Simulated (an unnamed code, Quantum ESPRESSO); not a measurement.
# 1T-PbCl2, 1 layer: capacitance across a vacuum gap, part 2 of 5

Wanted: the capacitance of 1T-PbCl2, 1 layer by the effective screening medium.

Quantum ESPRESSO 7.5; plane-wave DFT, PBE, PseudoDojo norm-conserving pseudopotentials; geometry by the unnamed code with PAW datasets.

So far: Set-up; Geometry from the unnamed code.

**3. Self-consistent run: charge -0.0296 e**

ESM with bc3 puts vacuum below and a metal electrode at the cell's upper end, z = c/2, which holds the counter charge and sets the zero of potential. tot_charge counts missing electrons, so a negative value adds electrons. The energies and forces that the log prints for charged cells are not used here.

Level of this step: plane-wave DFT, PBE, PseudoDojo norm-conserving pseudopotentials (Quantum ESPRESSO 7.5).

q0.in

```
&control
  prefix = 'q0'
  outdir = './out'
  pseudo_dir = './pseudo'
  calculation = 'scf'
  tprnfor = .true.
/
&system
  ibrav = 0
  nat = 3
  ntyp = 2
  ecutwfc = 50
  ecutrho = 200
  occupations = 'smearing'
  smearing = 'fd'
  degauss = 0.004
  assume_isolated = 'esm'
  esm_bc = 'bc3'
  tot_charge = -0.0296
/
&electrons
  conv_thr = 1e-08
  mixing_beta = 0.4
  electron_maxstep = 120
  mixing_mode = 'local-TF'
/
ATOMIC_SPECIES
  Cl  35.4500  Cl.dojo-sr-pbe-0.4.1-standard.upf
  Pb  207.2000  Pb.dojo-sr-pbe-0.4.1-standard.upf
CELL_PARAMETERS angstrom
  4.38750128829032 0.00000000000000 0.00000000000000
  -2.19375064414516 3.79968757479637 0.00000000000000
  0.00000000000000 0.00000000000000 18.89431128750000
ATOMIC_POSITIONS crystal
  Cl  0.666666666667 0.333333333333 0.079632031045
  Pb  0.000000000000 0.000000000000 0.158778246354
  Cl  0.333333333333 0.666666666667 0.237923867591
K_POINTS automatic
  30 30 1 0 0 0
```

On the command line:

```
OMP_NUM_THREADS=1 mpirun -n 4 pw.x -nk 4 -in q0.in > q0.out
```

The program printed:

```text
Program PWSCF v.7.5 starts
[citation notice left out]

     Parallel version (MPI & OpenMP), running on       4 processor cores
     Number of MPI processes:                 4
     Threads/MPI process:                     1

     MPI processes distributed on     1 nodes
[...]
Current dimensions of program PWSCF are:
     Max number of different atomic species (ntypx) = 10
     Max number of k-points (npk) =  40000
     Max angular momentum in pseudopotentials (lmaxx) =  4
     Message from routine setup:
     using ibrav=0 with symmetry is DISCOURAGED, use correct ibrav instead

     K-points division:     npool     =       4
     Subspace diagonalization in iterative solution of the eigenvalue problem:
     a serial algorithm will be used

     G-vector sticks info
     --------------------
     sticks:   dense  smooth     PW     G-vecs:    dense   smooth      PW
     Sum         955     955    265               101771   101771   15543

     Using Slab Decomposition

     bravais-lattice index     =            0
     lattice parameter (alat)  =       8.2912  a.u.
     unit-cell volume          =    2125.6552 (a.u.)^3
     number of atoms/cell      =            3
     number of atomic types    =            2
     number of electrons       =        28.03
     number of Kohn-Sham states=           18
     kinetic-energy cutoff     =      50.0000  Ry
     charge density cutoff     =     200.0000  Ry
     scf convergence threshold =      1.0E-08
     mixing beta               =       0.4000
     number of iterations used =            8  local-TF  mixing
     Exchange-correlation= PBE
                           (   1   4   3   4   0   0   0)

     Effective Screening Medium Method
     =================================
     Boundary Conditions: Vacuum-Slab-Metal
     total charge in unit cell        =  -0.0296
     grid points for fit at edges     =        4

     celldm(1)=   8.291176  celldm(2)=   0.000000  celldm(3)=   0.000000
     celldm(4)=   0.000000  celldm(5)=   0.000000  celldm(6)=   0.000000

     crystal axes: (cart. coord. in units of alat)
               a(1) = (   1.000000   0.000000   0.000000 )
               a(2) = (  -0.500000   0.866025   0.000000 )
               a(3) = (   0.000000   0.000000   4.306394 )

     reciprocal axes: (cart. coord. in units 2 pi/alat)
               b(1) = (  1.000000  0.577350 -0.000000 )
               b(2) = (  0.000000  1.154701  0.000000 )
               b(3) = (  0.000000 -0.000000  0.232213 )

     PseudoPot. # 1 for Cl read from file:
     ./pseudo/Cl.dojo-sr-pbe-0.4.1-standard.upf
     Pseudo is Norm-conserving + core correction, Zval =  7.0
     Generated using ONCVPSP code by D. R. Hamann
     Using radial grid of 1028 points,  6 beta functions with:
                l(1) =   0
                l(2) =   0
                l(3) =   1
                l(4) =   1
                l(5) =   2
                l(6) =   2

     PseudoPot. # 2 for Pb read from file:
     ./pseudo/Pb.dojo-sr-pbe-0.4.1-standard.upf
     Pseudo is Norm-conserving + core correction, Zval = 14.0
     Generated using ONCVPSP code by D. R. Hamann
     Using radial grid of 1678 points,  6 beta functions with:
                l(1) =   0
                l(2) =   0
                l(3) =   1
                l(4) =   1
                l(5) =   2
                l(6) =   2

     atomic species   valence    mass     pseudopotential
     Cl                7.00    35.45000     Cl( 1.00)
     Pb               14.00   207.20000     Pb( 1.00)

      6 Sym. Ops. (no inversion) found

   Cartesian axes

     site n.     atom                  positions (alat units)
         1        Cl     tau(   1) = (   0.5000000   0.2886751   0.3429269  )
         2        Pb     tau(   2) = (   0.0000000   0.0000000   0.6837618  )
         3        Cl     tau(   3) = (  -0.0000000   0.5773503   1.0245940  )

     number of k points=    91  Fermi-Dirac smearing, width (Ry)=  0.0040
                       cart. coord. in units 2pi/alat
        k(    1) = (   0.0000000   0.0000000   0.0000000), wk =   0.0022222
        k(    2) = (   0.0000000   0.0384900   0.0000000), wk =   0.0133333
        k(    3) = (   0.0000000   0.0769800   0.0000000), wk =   0.0133333
        k(    4) = (   0.0000000   0.1154701   0.0000000), wk =   0.0133333
        k(    5) = (   0.0000000   0.1539601   0.0000000), wk =   0.0133333
        k(    6) = (   0.0000000   0.1924501   0.0000000), wk =   0.0133333
        k(    7) = (   0.0000000   0.2309401   0.0000000), wk =   0.0133333
        k(    8) = (   0.0000000   0.2694301   0.0000000), wk =   0.0133333
        k(    9) = (   0.0000000   0.3079201   0.0000000), wk =   0.0133333
        k(   10) = (   0.0000000   0.3464102   0.0000000), wk =   0.0133333
[...]
k(   91) = (   0.3333333   0.5773503   0.0000000), wk =   0.0044444

     Dense  grid:   101771 G-vectors     FFT dimensions: (  40,  40, 162)

     Initial potential from superposition of free atoms

     starting charge      27.9978, renormalised to      28.0296

     negative rho (up, down):  1.432E-04 0.000E+00
     Starting wfcs are   17 randomized atomic wfcs +    1 random wfcs

     Self-consistent Calculation

     iteration #  1     ecut=    50.00 Ry     beta= 0.40
     Davidson diagonalization with overlap
     ethr =  1.00E-02,  avg # of iterations = 13.5

     Threshold (ethr) on eigenvalues was too large:
     Diagonalizing with lowered threshold

     Davidson diagonalization with overlap
     ethr =  7.45E-04,  avg # of iterations =  2.1

     negative rho (up, down):  1.687E-04 0.000E+00

     total energy              =    -206.62088280 Ry
     estimated scf accuracy    <       0.20659862 Ry

     iteration #  2     ecut=    50.00 Ry     beta= 0.40
[...]
negative rho (up, down):  2.258E-03 0.000E+00

[...]
total energy              =    -206.55990399 Ry
     estimated scf accuracy    <       0.11890618 Ry

     iteration #  3     ecut=    50.00 Ry     beta= 0.40
[...]
negative rho (up, down):  3.647E-03 0.000E+00

[...]
total energy              =    -206.59902242 Ry
     estimated scf accuracy    <       0.01517198 Ry

     iteration #  4     ecut=    50.00 Ry     beta= 0.40
[...]
c_bands:  1 eigenvalues not converged
     c_bands:  1 eigenvalues not converged
     c_bands:  1 eigenvalues not converged
     c_bands:  1 eigenvalues not converged
     c_bands:  1 eigenvalues not converged
     c_bands:  1 eigenvalues not converged
     c_bands:  1 eigenvalues not converged
     c_bands:  1 eigenvalues not converged
[...]
negative rho (up, down):  4.239E-03 0.000E+00

[...]
total energy              =    -206.61920601 Ry
     estimated scf accuracy    <       0.00042035 Ry

     iteration # 11     ecut=    50.00 Ry     beta= 0.40
[...]
c_bands:  1 eigenvalues not converged
     c_bands:  1 eigenvalues not converged
     c_bands:  1 eigenvalues not converged
[...]
negative rho (up, down):  2.496E-03 0.000E+00

[...]
total energy              =    -206.61971653 Ry
     estimated scf accuracy    <       0.00006848 Ry

     iteration # 12     ecut=    50.00 Ry     beta= 0.40
[...]
c_bands:  1 eigenvalues not converged
     c_bands:  1 eigenvalues not converged
     c_bands:  1 eigenvalues not converged
     c_bands:  1 eigenvalues not converged
     c_bands:  1 eigenvalues not converged
     c_bands:  1 eigenvalues not converged
     c_bands:  1 eigenvalues not converged
     c_bands:  1 eigenvalues not converged
     c_bands:  1 eigenvalues not converged
     c_bands:  1 eigenvalues not converged
     c_bands:  1 eigenvalues not converged
     c_bands:  1 eigenvalues not converged
     c_bands:  1 eigenvalues not converged
     c_bands:  1 eigenvalues not converged
     c_bands:  1 eigenvalues not converged
[...]
negative rho (up, down):  2.019E-03 0.000E+00

[...]
total energy              =    -206.61961347 Ry
     estimated scf accuracy    <       0.00025537 Ry

     iteration # 13     ecut=    50.00 Ry     beta= 0.40
[...]
c_bands:  1 eigenvalues not converged
[...]
negative rho (up, down):  1.196E-03 0.000E+00

[...]
total energy              =    -206.61961639 Ry
     estimated scf accuracy    <       0.00002019 Ry

     iteration # 14     ecut=    50.00 Ry     beta= 0.40
[...]
c_bands:  1 eigenvalues not converged
     c_bands:  1 eigenvalues not converged
     c_bands:  1 eigenvalues not converged
     c_bands:  1 eigenvalues not converged
     c_bands:  1 eigenvalues not converged
     c_bands:  1 eigenvalues not converged
     c_bands:  1 eigenvalues not converged
     c_bands:  1 eigenvalues not converged
     c_bands:  1 eigenvalues not converged
     c_bands:  1 eigenvalues not converged
     c_bands:  1 eigenvalues not converged
     c_bands:  1 eigenvalues not converged
[...]
negative rho (up, down):  3.818E-04 0.000E+00

[...]
total energy              =    -206.61954506 Ry
     estimated scf accuracy    <       0.00001063 Ry

[...]
iteration # 25     ecut=    50.00 Ry     beta= 0.40
[...]
negative rho (up, down):  6.182E-07 0.000E+00

[...]
total energy              =    -206.61942465 Ry
     estimated scf accuracy    <       0.00000152 Ry

     iteration # 26     ecut=    50.00 Ry     beta= 0.40
[...]
total energy              =    -206.61942661 Ry
     estimated scf accuracy    <       0.00000047 Ry

     iteration # 27     ecut=    50.00 Ry     beta= 0.40
[...]
total energy              =    -206.61944856 Ry
     estimated scf accuracy    <       0.00000016 Ry

     iteration # 28     ecut=    50.00 Ry     beta= 0.40
[...]
c_bands:  1 eigenvalues not converged
     c_bands:  1 eigenvalues not converged
[...]
negative rho (up, down):  1.060E-05 0.000E+00

[...]
total energy              =    -206.61944668 Ry
     estimated scf accuracy    <       0.00000023 Ry

     iteration # 29     ecut=    50.00 Ry     beta= 0.40
[...]
negative rho (up, down):  2.363E-05 0.000E+00

[...]
total energy              =    -206.61943880 Ry
     estimated scf accuracy    <       0.00000009 Ry

     iteration # 30     ecut=    50.00 Ry     beta= 0.40
[...]
c_bands:  1 eigenvalues not converged
[...]
negative rho (up, down):  1.011E-05 0.000E+00

[...]
total energy              =    -206.61943969 Ry
     estimated scf accuracy    <       0.00000005 Ry

     iteration # 31     ecut=    50.00 Ry     beta= 0.40
[...]
negative rho (up, down):  3.219E-06 0.000E+00

[...]
total energy              =    -206.61943805 Ry
     estimated scf accuracy    <       0.00000002 Ry

     iteration # 32     ecut=    50.00 Ry     beta= 0.40
[...]
End of self-consistent calculation

          k = 0.0000 0.0000 0.0000 ( 12741 PWs)   bands (ev):

   -21.3406 -21.3178 -21.3178 -21.3015 -21.3015 -19.5446 -19.1157 -11.9997
    -7.3795  -7.3795  -7.1816  -7.1816  -7.0074  -6.5871  -2.9108  -1.1542
    -1.1542   0.3067

          k = 0.0000 0.0385 0.0000 ( 12727 PWs)   bands (ev):

   -21.3404 -21.3193 -21.3177 -21.3015 -21.3013 -19.5416 -19.1128 -12.0058
    -7.4104  -7.3952  -7.1898  -7.1732  -7.0053  -6.5678  -2.8852  -1.1764
    -1.1443   0.3262

          k = 0.0000 0.0770 0.0000 ( 12735 PWs)   bands (ev):

   -21.3396 -21.3240 -21.3174 -21.3017 -21.3006 -19.5326 -19.1043 -12.0239
    -7.4904  -7.4356  -7.2167  -7.1541  -7.0005  -6.5169  -2.8114  -1.2345
    -1.1148   0.3787

          k = 0.0000 0.1155 0.0000 ( 12704 PWs)   bands (ev):

   -21.3387 -21.3310 -21.3170 -21.3020 -21.2995 -19.5179 -19.0907 -12.0533
    -7.5995  -7.4906  -7.2609  -7.1331  -6.9957  -6.4494  -2.6983  -1.3074
    -1.0682   0.4560

          k = 0.0000 0.1540 0.0000 ( 12718 PWs)   bands (ev):

   -21.3431 -21.3349 -21.3167 -21.3023 -21.2978 -19.4977 -19.0730 -12.0930
    -7.7246  -7.5541  -7.3156  -7.1146  -6.9917  -6.3794  -2.5603  -1.3709
    -1.0071   0.5493

          k = 0.0000 0.1925 0.0000 ( 12694 PWs)   bands (ev):

   -21.3545 -21.3333 -21.3165 -21.3027 -21.2956 -19.4725 -19.0522 -12.1417
    -7.8575  -7.6222  -7.3731  -7.1001  -6.9884  -6.3168  -2.4174  -1.4014
    -0.9357   0.6545

[...]
the Fermi energy is    -2.8339 ev

!    total energy              =    -206.61943648 Ry
     estimated scf accuracy    <          2.9E-09 Ry
     smearing contrib. (-TS)   =      -0.00019029 Ry
     internal energy E=F+TS    =    -206.61924619 Ry

     The total energy is F=E-TS. E is the sum of the following terms:
     one-electron contribution =   -3667.94713641 Ry
     hartree contribution      =    1838.35346978 Ry
     xc contribution           =     -57.88610231 Ry
     ewald contribution        =    1680.86052275 Ry

     convergence has been achieved in  32 iterations

     Forces acting on atoms (cartesian axes, Ry/au):

     atom    1 type  1   force =    -0.00000000   -0.00000000    0.00112963
     atom    2 type  2   force =    -0.00000000   -0.00000000   -0.00346985
     atom    3 type  1   force =     0.00000000    0.00000000    0.00253936

     Total force =     0.004446     Total SCF correction =     0.000202

[...]
=------------------------------------------------------------------------------=
   JOB DONE.
=------------------------------------------------------------------------------=
[...]
```

Read from the output:

| Property | Result |
| --- | --- |
| Fermi energy | -2.834 eV |
| vacuum line at the lower end of the cell, over the Fermi level | 4.262 eV |
| slope of the potential above | -0.3213 eV/Å |
| vacuum line at the upper end of the cell, over the Fermi level | 2.834 eV |

The potential energy, planar mean oscillates, so the rows of the table below give means over windows of 1 Å about each position, cut where the curve ends. Its maxima inside the range that stand out by 2 % of the span (Å: eV): 2.1: -3.84, 3.9: -3.86, 6.2: 3.76. Its minima: 1.5: -7.25, 3.0: -8.92, 4.4: -7.36.

Electrostatic potential energy of an electron; zero at the Fermi level. The potential energy, planar mean by z; means over each step:

z (Å), potential energy, planar mean (eV) and a bar from the least value:
```
       -9       4.26 ##############################
       -8       4.26 ##############################
       -7       4.26 ##############################
       -6       4.26 ##############################
       -5       4.26 ##############################
       -4       4.26 ##############################
       -3       4.26 ##############################
       -2       4.26 ##############################
       -1       4.25 ##############################
        0       3.96 #############################
        1      -1.41 ################
        2      -5.29 ######
        3      -7.76 
        4      -5.32 ######
        5      -1.57 ###############
        6       3.62 ############################
        7       3.61 ############################
        8       3.30 ############################
        9       3.00 ###########################
```

The run needed 32 iterations to bring the estimated error under 1e-08 Ry.

Inside the slab this potential holds the local part of the pseudopotentials, which can be repulsive at the nuclei; only its value in the vacuum has a meaning of its own.

Gauss's law asks for a slope of 180.95 q/A = -0.321 eV/Å in the gap; the run gives -0.321.

**4. Self-consistent run: charge -0.0148 e**

The charge is stepped; where the run before has converged, its density is the start.

q1.in, as its differences from the input of step 3:

```diff
@@ -1,3 +1,3 @@
 &control
-  prefix = 'q0'
+  prefix = 'q1'
   outdir = './out'
@@ -18,3 +18,3 @@
   esm_bc = 'bc3'
-  tot_charge = -0.0296
+  tot_charge = -0.0148
 /
@@ -25,2 +25,3 @@
   mixing_mode = 'local-TF'
+  startingpot = 'file'
 /
```

On the command line:

```
cp -r out/q0.save out/q1.save
OMP_NUM_THREADS=1 mpirun -n 4 pw.x -nk 4 -in q1.in > q1.out
```

The program printed:

```text
[banner, memory and clock lines left out]
Program PWSCF v.7.5 starts
[...]
Message from routine setup:
[...]
number of electrons       =        28.01
     number of Kohn-Sham states=           18
     kinetic-energy cutoff     =      50.0000  Ry
     charge density cutoff     =     200.0000  Ry
[...]
number of k points=    91  Fermi-Dirac smearing, width (Ry)=  0.0040
[...]
Dense  grid:   101771 G-vectors     FFT dimensions: (  40,  40, 162)
     The initial density is read from file :
[...]
Starting wfcs are   17 randomized atomic wfcs +    1 random wfcs
[...]
estimated scf accuracy    <       0.00143619 Ry
[...]
negative rho (up, down):  1.622E-05 0.000E+00
[...]
estimated scf accuracy    <       0.00095333 Ry
[...]
negative rho (up, down):  3.339E-05 0.000E+00
[...]
estimated scf accuracy    <       0.00015183 Ry
[...]
negative rho (up, down):  2.487E-05 0.000E+00
[...]
estimated scf accuracy    <       0.00008502 Ry
[...]
negative rho (up, down):  9.833E-06 0.000E+00
[...]
estimated scf accuracy    <       0.00004369 Ry
[...]
negative rho (up, down):  1.578E-06 0.000E+00
[...]
estimated scf accuracy    <       0.00000757 Ry
[...]
estimated scf accuracy    <       0.00000623 Ry
[...]
estimated scf accuracy    <       0.00000441 Ry
[...]
estimated scf accuracy    <       0.00000109 Ry
[...]
estimated scf accuracy    <       0.00000072 Ry
[...]
negative rho (up, down):  9.813E-07 0.000E+00
[...]
estimated scf accuracy    <       0.00000016 Ry
[...]
estimated scf accuracy    <       0.00000011 Ry
[...]
negative rho (up, down):  5.387E-08 0.000E+00
[...]
estimated scf accuracy    <       0.00000004 Ry
[...]
the Fermi energy is    -3.5855 ev
!    total energy              =    -206.61593954 Ry
     estimated scf accuracy    <          4.8E-09 Ry
     smearing contrib. (-TS)   =      -0.00013358 Ry
     internal energy E=F+TS    =    -206.61580595 Ry
[...]
one-electron contribution =   -3666.52260323 Ry
     hartree contribution      =    1836.92588649 Ry
     xc contribution           =     -57.87961196 Ry
     ewald contribution        =    1680.86052275 Ry
     convergence has been achieved in  14 iterations
[...]
Total force =     0.002173     Total SCF correction =     0.000284
[...]
```

Read from the output:

```
Fermi energy                                                   : -3.586 eV
vacuum line at the lower end of the cell, over the Fermi level : 4.303 eV
slope of the potential above                                   : -0.1606 eV/Å
vacuum line at the upper end of the cell, over the Fermi level : 3.585 eV
```

The electrode's potential over the Fermi level goes from 2.834 to 3.585 eV, the far face's from 4.262 to 4.303 eV.

(Part 2 of 5 ends here.)

[Logs are printed without paths, hosts, clocks, repeated set-up lines and the standing remarks that a program may print on its own settings, such as how far it seeks lower states.]

[Hosts, paths, dates, database ids (printed as entryN), source tags and the programs' standing remarks are cut or masked in the printed files.]

[Maps of the electrostatic potential energy from the unnamed code leave out the sawtooth potential of an applied field or a dipole correction, so their vacuum need not be flat; planar profiles and work functions include it.]
